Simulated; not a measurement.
# Li2O (111) on ZrC(111): work function and capacitance, part 4 of 4

How does Li2O (111) on ZrC(111) act as a gate dielectric or work-function layer?

Plane-wave DFT, PBEsol, built-in PAW.

So far, work function, upper face (eV): step 2 (the bare metal) 4.50; step 3 (10 atoms, units 1) 2.94; step 6 (13 atoms, units 2) 2.06.

## 9. Film on the metal, relaxed, 16 atoms, units 3

System of this step: 3 units of Li2O (111) on ZrC(111). The cell holds 16 atoms: 4 Zr, 3 C, 6 Li and 3 O. Cell: a = 3.267 Å, b = 3.267 Å, c = 35.467 Å, α = 90.0°, β = 90.0°, γ = 120.0°. Regions: metal, 7 atoms (4 Zr and 3 C); film, 9 atoms (6 Li and 3 O). Vacuum lies along c.

The next thickness, treated alike, to see whether the work function has settled and what the added layers screen.

input.yaml

```yaml
crystal:
  lattice:
    - [3.26683333, 0.0, 0.0]
    - [-1.63341666, 2.82916065, 0.0]
    - [0.0, 0.0, 35.4668112194]
  atoms:
    - { symbol: Zr, position: [0.66666667, 0.33333333, 0.2537583642] }
    - { symbol: C, position: [0.0, 0.0, 0.2925421141] }
    - { symbol: Zr, position: [0.33333333, 0.66666667, 0.331325864] }
    - { symbol: C, position: [0.66666667, 0.33333333, 0.3701096139] }
    - { symbol: Zr, position: [0.0, 0.0, 0.4088933637] }
    - { symbol: C, position: [0.33333333, 0.66666667, 0.4476771136] }
    - { symbol: Zr, position: [0.66666667, 0.33333333, 0.4864608635] }
    - { symbol: Li, position: [3.3e-09, 0.9999999967, 0.5582237289] }
    - { symbol: O, position: [0.6666666633, 0.3333333367, 0.5770255196] }
    - { symbol: Li, position: [0.3333333333, 0.6666666667, 0.5958273103] }
    - { symbol: Li, position: [0.6666666633, 0.3333333367, 0.6334308916] }
    - { symbol: O, position: [0.3333333333, 0.6666666667, 0.6522326823] }
    - { symbol: Li, position: [3.3e-09, 0.9999999967, 0.671034473] }
    - { symbol: Li, position: [0.3333333333, 0.6666666667, 0.7086380544] }
    - { symbol: O, position: [3.3e-09, 0.9999999967, 0.7274398451] }
    - { symbol: Li, position: [0.6666666633, 0.3333333367, 0.7462416358] }
kpoints:
  mp_grid: { grid: [12, 12, 1] }
hamiltonian:
  xc: pbesol
scf:
  occupations: { method: fermi_dirac, width: 0.1 }
  convergence: { dr2_threshold: 1.0e-09 }
efield:
  axis: 3
  dipole_correction: true
  ramp_position: 0.97
  ramp_width: 0.06
relax:
  f_tol: 0.01
  max_steps: 90
  constraints: [{ sites: [0, 1, 2] }]
output:
  write_potential: true
  write_density: true
  volumetric_format: npy
```

The run is started by

```bash
dft run input.yaml --threads 4 --pin off --max-ram 8192MiB --backend cpu --events-out ev --progress --plain --runs-dir out
```

Numbers of over 12 decimals in the logs are rounded to 6 here.

What it wrote:

```text
[...]
Crystal: 16 atoms, lattice volume = 327.798 Å³
Basis set: ecut = 420 eV, 6527 PW (Γ), exchange–correlation on 48×48×480 points (8 copies of the dense FFT grid, shifted against one another)
Bands: 64, of which v1, the nominal top of the filled ones, is band 48 counted from 1 (47 counted from 0)
Symmetry: 6 space group operations
[...]
- { symbol: Li, position: [0.333333, 0.666667, 0.571236] }
    - { symbol: Li, position: [0.666667, 0.333333, 0.609068] }
    - { symbol: O, position: [0.333333, 0.666667, 0.626493] }
    - { symbol: Li, position: [0.0, 1.0, 0.645891] }
    - { symbol: Li, position: [0.333333, 0.666667, 0.683113] }
    - { symbol: O, position: [0.0, 1.0, 0.701081] }
    - { symbol: Li, position: [0.666667, 0.333333, 0.719683] }
[key lines of the parts left out:]
SCF converged after 11 iterations
Free energy (F): -20167.653651 eV
Fermi energy:    4.660394 eV
Dipole field:    D = 0.075131 V/Å  (p = 0.136102 e·Å, saw-weighted, corrected)
Work function:   Φ+ = 1.7219 eV   Φ− = 4.3868 eV
```

Wall time 5.2 min (4 threads of Intel Xeon at 2.50GHz (Skylake/Cascade Lake), shared host); peak memory 1 GiB; 19 min of CPU time.

The steps of the relaxation:

| step | energy less that of the first step (eV) | largest force component (eV/Å) |
| --- | --- | --- |
| 1 | 0.0000 | 1.4994 |
| 2 | -0.1859 | 0.9734 |
| 3 | -0.2353 | 0.4682 |
| 4 | -0.2848 | 0.2891 |
| 5 | -0.3315 | 0.2106 |
| 6 | -0.3671 | 0.1361 |
| 7 | -0.3798 | 0.1236 |
| 8 | -0.3810 | 0.0969 |
| 9 | -0.3819 | 0.0462 |
| 10 | -0.3821 | 0.0164 |
| 11 | -0.3822 | 0.0071 |

Forces are held to the 6 operations that the run works with; a distortion that breaks them can't arise in this run.

The atoms that moved most (Å):

| atom | dx | dy | dz | length |
| --- | --- | --- | --- | --- |
| Li16 | 0.000 | 0.000 | -0.942 | 0.942 |
| O15 | 0.000 | 0.000 | -0.935 | 0.935 |
| O12 | 0.000 | 0.000 | -0.913 | 0.913 |
| Li14 | 0.000 | 0.000 | -0.905 | 0.905 |
| Li13 | 0.000 | 0.000 | -0.892 | 0.892 |
| Li10 | 0.000 | 0.000 | -0.872 | 0.872 |
| O9 | 0.000 | 0.000 | -0.867 | 0.867 |
| Li11 | 0.000 | 0.000 | -0.864 | 0.864 |

Running mean over 2.751 and then 2.667 Å of the planar mean; the ramp of the sawtooth is left out. Table of electron's electrostatic potential energy less the Fermi level by z:

| z (Å) | electron's electrostatic potential energy less the Fermi level (eV) |
| --- | --- |
| 4 | 4.37 |
| 5 | 4.26 |
| 6 | 3.50 |
| 7 | 0.506 |
| 8 | -4.02 |
| 9 | -8.01 |
| 10 | -9.53 |
| 11 | -9.78 |
| 12 | -9.97 |
| 13 | -10.1 |
| 14 | -10.1 |
| 15 | -10.1 |
| 16 | -10.0 |
| 17 | -9.18 |
| 18 | -7.43 |
| 19 | -5.94 |
| 20 | -5.26 |
| 21 | -5.19 |
| 22 | -5.04 |
| 23 | -4.90 |
| 24 | -4.74 |
| 25 | -3.98 |
| 26 | -2.20 |
| 27 | -0.170 |
| 28 | 1.14 |
| 29 | 1.54 |
| 30 | 1.66 |
| 31 | 1.70 |
| 32 | 1.72 |

The relaxation took 11 steps and lowered the energy by 0.38 eV; the largest force on the free atoms ends at 0.0071 eV/Å.

By hand: a sheet of dipoles makes a step −p/(ε₀A) in the electron's potential. With e/ε₀ = 180.95 V·Å, p = 0.1361 e·Å and A = 9.24 Å², that is −180.95 × (0.1361) / 9.24 = -2.665 eV, and the two vacuum levels of the run differ by -2.665 eV.

The work function is now 1.72 eV, -2.77 eV from the bare metal.

## 10. Atoms held, 16 atoms, units 3, field 0.1 V/Å

input.yaml

```yaml
crystal:
  lattice:
    - [3.2668333279, -2.9e-09, 0.0]
    - [-1.6334166614, 2.8291606533, 0.0]
    - [0.0, 0.0, 35.4668112194]
  atoms:
    - { symbol: Zr, position: [0.6666666667, 0.3333333333, 0.2537583642] }
    - { symbol: C, position: [0.0, 0.0, 0.2925421141] }
    - { symbol: Zr, position: [0.3333333333, 0.6666666667, 0.331325864] }
    - { symbol: C, position: [0.6666666667, 0.3333333333, 0.3695798822] }
    - { symbol: Zr, position: [0.0, 0.0, 0.4056229391] }
    - { symbol: C, position: [0.3333333333, 0.6666666667, 0.4477467431] }
    - { symbol: Zr, position: [0.6666666667, 0.3333333333, 0.480293554] }
    - { symbol: Li, position: [0.0, 1.0, 0.5393513944] }
    - { symbol: O, position: [0.6666666667, 0.3333333333, 0.5525768635] }
    - { symbol: Li, position: [0.3333333333, 0.6666666667, 0.5712357964] }
    - { symbol: Li, position: [0.6666666667, 0.3333333333, 0.6090678992] }
    - { symbol: O, position: [0.3333333333, 0.6666666667, 0.6264934799] }
    - { symbol: Li, position: [0.0, 1.0, 0.6458905057] }
    - { symbol: Li, position: [0.3333333333, 0.6666666667, 0.6831134208] }
    - { symbol: O, position: [0.0, 1.0, 0.7010808237] }
    - { symbol: Li, position: [0.6666666667, 0.3333333333, 0.7196830734] }
kpoints:
  mp_grid: { grid: [12, 12, 1] }
hamiltonian:
  xc: pbesol
scf:
  occupations: { method: fermi_dirac, width: 0.1 }
  convergence: { dr2_threshold: 1.0e-10 }
efield:
  axis: 3
  dipole_correction: true
  ramp_position: 0.9447
  ramp_width: 0.0708
  amplitude: 0.1
output:
  write_potential: true
  write_density: true
  volumetric_format: npy
```

What it wrote:

```text
[...]
Crystal: 16 atoms, lattice volume = 327.798 Å³
Basis set: ecut = 420 eV, 6527 PW (Γ)
Bands: 64, of which v1, the nominal top of the filled ones, is band 48 counted from 1 (47 counted from 0)
Symmetry: 6 space group operations
[...]
k-points: 19 of 144 (time reversal used)
[...]
k-point 0: bands = [... 44 lower, 3.6524, 3.6524, 4.1135, 4.6647, 4.9396, 5.6351, 5.6351, 5.7685, ... 12 higher]
  k-point 1: bands = [... 44 lower, 3.2206, 3.5935, 4.1461, 4.7844, 4.9601, 5.2527, 5.6916, 5.7781, ... 12 higher]
  k-point 2: bands = [... 44 lower, 2.7100, 3.4515, 4.0623, 4.5277, 4.8822, 5.1354, 5.4448, 6.0550, ... 12 higher]
  k-point 18: bands = [... 44 lower, 2.0795, 2.2627, 4.3199, 4.6423, 4.9217, 5.0625, 7.1584, 7.4811, ... 12 higher]
[key lines of the parts left out:]
SCF converged after 27 iterations
Free energy (F): -20167.673360 eV
Fermi energy:    4.660463 eV
Dipole field:    D = 0.140317 V/Å  (p = 0.254189 e·Å, saw-weighted, corrected)
```

Wall time 64 s (4 threads); peak memory 1.1 GiB.

The dipole is 0.254 e·Å.

## 11. Single point, 16 atoms, units 3, field -0.1 V/Å

Edit input.yaml of step 10 so:

```diff
@@ -34,3 +34,3 @@
   ramp_width: 0.0708
-  amplitude: 0.1
+  amplitude: -0.1
 output:
```

What it wrote:

```text
[...]
Crystal: 16 atoms, lattice volume = 327.798 Å³
Basis set: ecut = 420 eV, 6527 PW (Γ)
Bands: 64, of which v1, the nominal top of the filled ones, is band 48 counted from 1 (47 counted from 0)
Symmetry: 6 space group operations
[...]
k-points: 19 of 144 (time reversal used)
[...]
k-point 0: bands = [... 44 lower, 3.5428, 3.5428, 4.0385, 4.4979, 4.8368, 5.5256, 5.5256, 5.6622, ... 12 higher]
  k-point 1: bands = [... 44 lower, 3.1120, 3.4839, 4.0655, 4.6190, 4.8587, 5.1439, 5.5861, 5.6686, ... 12 higher]
  k-point 2: bands = [... 44 lower, 2.6006, 3.3421, 3.9683, 4.4243, 4.7754, 4.9752, 5.3421, 5.9544, ... 12 higher]
  k-point 18: bands = [... 44 lower, 1.9699, 2.1541, 4.2103, 4.5323, 4.8120, 4.9544, 7.0491, 7.3775, ... 12 higher]
[key lines of the parts left out:]
SCF converged after 37 iterations
Free energy (F): -20167.646164 eV
Fermi energy:    4.551374 eV
Dipole field:    D = 0.009189 V/Å  (p = 0.016646 e·Å, saw-weighted, corrected)
```

Elapsed: 85 s, on 4 threads; peak memory 1 GiB.

The dipole is 0.0166 e·Å.

## 12. Work function against thickness

This step: plane-wave DFT, PBEsol, built-in PAW; work function against the film's thickness.

The runs are now put side by side.

Work function, upper face against units of the film:

| units of the film | work function, upper face (eV) |
| --- | --- |
| 0.00 | 4.50 |
| 1.00 | 2.94 |
| 2.00 | 2.06 |
| 3.00 | 1.72 |

Table of dipole along the normal by units of the film:

| units of the film | dipole along the normal (e·Å) |
| --- | --- |
| 0.00 | -0.00468 |
| 1.00 | 0.0738 |
| 2.00 | 0.119 |
| 3.00 | 0.136 |

## 13. Varying the input

This step: plane-wave DFT, PBEsol, built-in PAW.

System of this step: 1 unit of Li2O (111) on ZrC(111). The cell holds 10 atoms: 4 Zr, 3 C, 2 Li and 1 O. Cell: a = 3.267 Å, b = 3.267 Å, c = 30.132 Å, α = 90.0°, β = 90.0°, γ = 120.0°. Regions: metal, 7 atoms (4 Zr and 3 C); film, 3 atoms (2 Li and 1 O). Vacuum lies along c.

A run with a changed input: it repeats the earlier run at 0.1 V/Å, 1 unit with scf.eigensolver.kind to davidson and basis.precision to f64.

input.yaml

```yaml
crystal:
  lattice:
    - [3.2668333279, -2.9e-09, 0.0]
    - [-1.6334166614, 2.8291606533, 0.0]
    - [0.0, 0.0, 30.1320947321]
  atoms:
    - { symbol: Zr, position: [0.6666666667, 0.3333333333, 0.2986848435] }
    - { symbol: C, position: [0.0, 0.0, 0.3443350364] }
    - { symbol: Zr, position: [0.3333333333, 0.6666666667, 0.3899852292] }
    - { symbol: C, position: [0.6666666667, 0.3333333333, 0.4350269281] }
    - { symbol: Zr, position: [0.0, 0.0, 0.477449128] }
    - { symbol: C, position: [0.3333333333, 0.6666666667, 0.5271182243] }
    - { symbol: Zr, position: [0.6666666667, 0.3333333333, 0.5653338865] }
    - { symbol: Li, position: [0.0, 1.0, 0.6338529577] }
    - { symbol: O, position: [0.6666666667, 0.3333333333, 0.6458226897] }
    - { symbol: Li, position: [0.3333333333, 0.6666666667, 0.6735654749] }
kpoints:
  mp_grid: { grid: [12, 12, 1] }
hamiltonian:
  xc: pbesol
scf:
  occupations: { method: fermi_dirac, width: 0.1 }
  convergence: { dr2_threshold: 1.0e-10 }
  eigensolver: { kind: davidson }
efield:
  axis: 3
  dipole_correction: true
  ramp_position: 0.9384
  ramp_width: 0.0799
  amplitude: 0.1
output:
  write_potential: true
  write_density: true
  volumetric_format: npy
basis:
  precision: f64
```

What it wrote:

```text
[...]
Crystal: 10 atoms, lattice volume = 278.493 Å³
Basis set: ecut = 420 eV, 5537 PW (Γ)
Bands: 46, of which v1, the nominal top of the filled ones, is band 36 counted from 1 (35 counted from 0)
Symmetry: 6 space group operations
[...]
k-points: 19 of 144 (time reversal used)
[...]
SCF iter   1: F=—  HF=-18240.478726 eV  |F-HF|=—  |Δ(HF+E_count)|=         —  Δρ=9.10e-2  dr2=1.39e2  ethr=1.00e-1  p=0.075 e·Å  D=4.88e-2 V/Å  ΔV_dip=-1.47 eV  dr2_dipole=3.20e1  V_vac-E_F(+/−)=9.43/8.20 eV  ⟨swp⟩=3.8  Hψ=2433  notcnv=0
[...]
SCF iter  32: F=-18227.968254 eV  HF=-18227.968254 eV  |F-HF|=1.09e-11  |Δ(HF+E_count)|=  6.18e-11  Δρ=1.03e-7  dr2=7.49e-11  ethr=1.00e-12  p=0.158 e·Å  D=1.03e-1 V/Å  ΔV_dip=-3.10 eV  dr2_dipole=1.61e-11  V_vac-E_F(+/−)=3.38/3.78 eV  ⟨swp⟩=2.4  Hψ=1614  notcnv=0
[...]
SCF 1 converged in 32 iterations: F = -18227.968254 eV  dr2 = 7.49e-11
[...]
SCF converged after 32 iterations
Free energy (F): -18227.968254 eV
[...]
Internal energy: -18227.776250 eV  (E = F + TS)
E sigma→0 (E₀):  -18227.872252 eV
Entropy (-TS):   -0.192004 eV (-19.200 meV/atom)
Fermi energy:    4.077959 eV
Dipole field:    D = 0.102936 V/Å  (p = 0.158424 e·Å, saw-weighted, corrected)
Work function:   not extracted (applied field tilts the vacuum); planar V_es + V_field profile in the machine report
[...]
--- Band table (eV; the first three rows and the last of 19) ---
  k-point 0: bands = [... 32 lower, 3.0482, 3.0482, 3.5184, 3.6674, 4.3803, 5.0353, 5.0353, 5.7158, ... 6 higher]
  k-point 1: bands = [... 32 lower, 2.6211, 2.9917, 3.5570, 3.7827, 4.4115, 4.6772, 5.1768, 5.2770, ... 6 higher]
  k-point 2: bands = [... 32 lower, 2.1070, 2.8539, 3.4746, 3.9369, 4.1010, 4.4364, 4.8533, 5.5363, ... 6 higher]
  k-point 18: bands = [... 32 lower, 1.4640, 1.6686, 3.6814, 4.0611, 4.3398, 4.5992, 6.5545, 6.8979, ... 6 higher]
```

Elapsed: 54 s, on 4 threads; peak memory 0.73 GiB; 3.2 min of CPU time.

Numbers from this step:

* energy at zero smearing: -18227.8723 eV
* dipole along the normal: 0.1584 e·Å

| quantity | this run | earlier run | difference |
| --- | --- | --- | --- |
| dipole along the normal (e·Å) | 0.1584 | 0.1584 | -1.5e-5 |

The dipole moves by under 0.5 % or 5e-5 e·Å. The run took 32 SCF cycles against 26.

## 14. A changed input

An input spoilt on purpose, to show how the run answers: it repeats the earlier run at 0.1 V/Å, 1 unit with efield.axis from 3 to 1, and scf.max_iter set to 80.

Edit input.yaml of step 13 so:

```diff
@@ -23,5 +23,5 @@
   convergence: { dr2_threshold: 1.0e-10 }
-  eigensolver: { kind: davidson }
+  max_iter: 80
 efield:
-  axis: 3
+  axis: 1
   dipole_correction: true
@@ -34,3 +34 @@
   volumetric_format: npy
-basis:
-  precision: f64
```

What it wrote:

```text
Engine: dft, x86_64-unknown-linux-gnu
Pseudopotentials: kind: paw
Pseudopotential: Zr, paw, valence charge 12, recommended cutoff 420 eV (normal), Zr.paw
Pseudopotential: C, paw, valence charge 4, recommended cutoff 420 eV (normal), C.paw
Pseudopotential: Li, paw, valence charge 3, recommended cutoff 420 eV (normal), Li.paw
Pseudopotential: O, paw, valence charge 6, recommended cutoff 420 eV (normal), O.paw
Functional definition: PBEsol
  exchange = pbesol_x
  correlation = pbesol_c
Crystal: 10 atoms, lattice volume = 278.493 Å³
Basis set: ecut = 420 eV, 5537 PW (Γ)
Bands: 46, of which v1, the nominal top of the filled ones, is band 36 counted from 1 (35 counted from 0)
Symmetry: 2 space group operations
k-points: 43 of 144 (time reversal used)
Non-local potential: Zr, projectors of the file, l = 0: 3, l = 1: 2, l = 2: 2, l = 3: 2
Non-local potential: C, projectors of the file, l = 0: 2, l = 1: 2, l = 2: 1
Non-local potential: Li, projectors of the file, l = 0: 3, l = 1: 2, l = 2: 1
Non-local potential: O, projectors of the file, l = 0: 2, l = 1: 2, l = 2: 1
PAW form: soft (Blöchl's): semilocal exchange-correlation on the pseudo side does not see the compensation charge
PAW frozen core: Zr, regenerated for the run's functional, and the local potential with it (the file was generated under x = pbe(κ = 0.804, μ = 0.219515), c = pbe(β = 0.066725))
PAW frozen core: C, regenerated for the run's functional, and the local potential with it (the file was generated under x = pbe(κ = 0.804, μ = 0.219515), c = pbe(β = 0.066725))
PAW frozen core: O, regenerated for the run's functional, and the local potential with it (the file was generated under x = pbe(κ = 0.804, μ = 0.219515), c = pbe(β = 0.066725))
PAW one-centre angular grid: Zr, 590 points (default); XC on 64 Gauss nodes
PAW one-centre angular grid: C, 110 points (default); XC on 64 Gauss nodes
PAW one-centre angular grid: Li, 110 points (default); XC on 64 Gauss nodes
PAW one-centre angular grid: O, 110 points (default); XC on 64 Gauss nodes
Initial density: superposition of atomic densities (neutral atoms: chi_scale 0, normalization atom, screened)
Initial wavefunctions: pseudopotential atomic-orbital guess
Functional: x = pbesol(κ = 0.804, μ = 0.123457), c = pbesol(β = 0.046)
Error: efield: ion 1 (C) at fractional coordinate 0.0000 along the field axis lies inside the sawtooth ramp with 2 of the planes that the density is read on at each end, [0.8551, 0.1016] — the ramp must sit in vacuum (an ion there feels the fictitious reversed slope); set or move the ramp (efield.ramp_position / ramp_width) or move the geometry
```

It took 1.1 s on 4 threads; peak memory 0.47 GiB.

The input was rejected at the start.

The program's message: “Error: efield: ion 1 (C) at fractional coordinate 0.0000 along the field axis lies inside the sawtooth ramp with 2 of the planes that the density is read on at each end, [0.8551, 0.1016] — the ramp mu …”

The fault put into the input: the field along an axis without vacuum.

## 15. Results

```yaml
work_function_of_the_strained_metal: 4.50 eV
work_function_with_1_unit: 2.94 eV
work_function_with_2_units: 2.06 eV
work_function_with_3_units: 1.72 eV
```

**Reading.** The thickest film changes the work function by -2.77 eV, to 1.72 eV; no ε of the film was obtained. The change has not levelled off over these thicknesses. A fall is what compression of the metal's electron tail, or electrons passing from film to metal, would give. In some field runs the program warns of electrons in the vacuum, so the response of those films is left out. Film thickness counts from the metal's top layer to the film's top atom, and the fit includes the thinnest film, which has no interior. There is no dispersion term, so a weakly bound film may sit too far out, which weakens the change of the work function. The metal is strained by -1.7 % against its tabulated lattice to fit the film, and one registry was run. In 2 runs of the series (-0.1 V/Å) the program warns that electrons reach the sawtooth's ramp, which makes dipole and work function less sure.

[Logs are printed without paths, hosts, clocks, repeated set-up lines and the standing remarks that a program may print on its own settings, such as how far it seeks lower states.]

[Hosts, paths, dates, database ids (printed as entryN), source tags and the programs' standing remarks are cut or masked in the printed files.]

[Maps of the electrostatic potential energy from the program leave out the sawtooth potential of an applied field or a dipole correction, so their vacuum need not be flat; planar profiles and work functions include it.]
